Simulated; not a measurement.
Entries from a set of simulations; values are calculated unless marked as measured.

```cif
data_hg2pb
_symmetry_space_group_name_H-M 'P6/mmm'
_symmetry_Int_Tables_number 191
_cell_length_a 5.0483
_cell_length_b 5.0483
_cell_length_c 3.4242
_cell_angle_alpha 90.000
_cell_angle_beta 90.000
_cell_angle_gamma 120.000
_cell_volume 75.58
loop_
_atom_site_label
_atom_site_type_symbol
_atom_site_symmetry_multiplicity
_atom_site_Wyckoff_symbol
_atom_site_fract_x
_atom_site_fract_y
_atom_site_fract_z
_atom_site_occupancy
Pb1 Pb 1 a 0.00000 0.00000 0.00000 1
Hg1 Hg 2 d 0.33333 0.66667 0.50000 1
_calc_subject 'Lattice dynamics of Hg2Pb (built on the sites of a database entry of SrHg2)'
_calc_method 'DFT PBEsol, scalar-relativistic, plane waves, norm-conserving pseudopotentials'
_calc_program 'unnamed code'
_calc_settings_of_one_run 'cutoff 897.976 eV, 9×9×16 k-mesh, 3×3×4 q-mesh, Methfessel-Paxton occupations, smearing width 0.2 eV'
_calc_cost '5 runs, 15 min in all on 8 threads of AMD EPYC 9R45, shared host (the runs of this entry)'
_calc_notes 'The structure was built from a prototype and need not be the compound’s stable phase. The program’s warnings: phonon interpolation lacks quadrupole term and vibrations at or below zero. With no gap, or one that is small against the smearing, the frequencies hang on the k mesh and the smearing, most of all near Kohn anomalies. Spin-orbit coupling is left out, which can matter for the heavy elements here. The starting cell was built on a prototype and not taken from a measurement, so the phase need not exist. These are harmonic frequencies at zero temperature: anharmonic shifts, linewidths and thermal expansion are left out.'
_calc_space_group_after_relaxation_within_0p01_a 'P6/mmm'
_calc_volume_per_atom '25.2 Å³'
_calc_electronic_character 'no gap on this mesh'
_calc_highest_optical_mode_at_the_zone_centre_no_lo_to_term '96.0 cm⁻¹'
_calc_lowest_optical_zone_centre_mode '-12.8 cm⁻¹'
_calc_lowest_mode_on_the_q_mesh_acoustic_modes_at_gamma_apart '-18.9 cm⁻¹'
_calc_highest_frequency_on_the_path_or_at_a_solved_wavevector '110 cm⁻¹'
_calc_imaginary_modes_on_the_3x3x4_q_mesh 'yes'
```

[Logs are printed without paths, hosts, clocks, repeated set-up lines and the standing remarks that a program may print on its own settings, such as how far it seeks lower states.]

[Hosts, paths, dates, database ids (printed as entryN), source tags and the programs' standing remarks are cut or masked in the printed files.]
